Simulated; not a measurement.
# Calculated records

### 6-layer 2H-MoS2 (2H stacking) in a perpendicular field

The cell holds 18 atoms: 12 S and 6 Mo. Cell: a = 3.150 Å, b = 3.150 Å, c = 51.379 Å, α = 90.0°, β = 90.0°, γ = 120.0°. Regions: layer 1: 2H-MoS2, 3 atoms (2 S and 1 Mo); layer 2: 2H-MoS2, 3 atoms (2 S and 1 Mo); layer 3: 2H-MoS2, 3 atoms (2 S and 1 Mo); layer 4: 2H-MoS2, 3 atoms (2 S and 1 Mo); layer 5: 2H-MoS2, 3 atoms (2 S and 1 Mo); layer 6: 2H-MoS2, 3 atoms (2 S and 1 Mo). Vacuum lies along c.

```yaml
method: plane-wave DFT, PBE-D3(BJ), built-in PAW (and 1 further level or step)
program: unnamed code
settings_of_one_run: cutoff 420 eV, 18×18×1 k-mesh, Fermi-Dirac occupations, smearing width 0.02585 eV, 6 layers, stack 6-layer 2H-MoS2 (2H stacking), PAW set soft 2
cost: 6 runs, 20 min in all on 4 threads of Arm Neoverse V1, shared host (the runs of this entry)
notes: The program’s warnings: xc potential rough in thin density. Semilocal functionals give gaps that are too small, and excitons are not included. Spin-orbit coupling is left out, which matters for the bands of elements this heavy.
gap_without_field: 0.847 eV
ionisation_energy_upper_face: 5.22 eV
electron_affinity_upper_face: 4.38 eV
equivalent_conductor_thickness_atoms_held: 31.1 Å
```

The induced dipole equals that of a perfect conductor 31.12 Å thick, while the outer atoms lie 33.38 Å apart; an out-of-plane ε follows only once a thickness t is chosen, by 1 − 1/ε = 31.12 Å / t. The gap goes from 0.85 eV to 0.15 eV at 0.3 V/Å.

[Logs are printed without paths, hosts, clocks, repeated set-up lines and the standing remarks that a program may print on its own settings, such as how far it seeks lower states.]

[Hosts, paths, dates, database ids (printed as entryN), source tags and the programs' standing remarks are cut or masked in the printed files.]

[Maps of the electrostatic potential energy from the program leave out the sawtooth potential of an applied field or a dipole correction, so their vacuum need not be flat; planar profiles and work functions include it.]
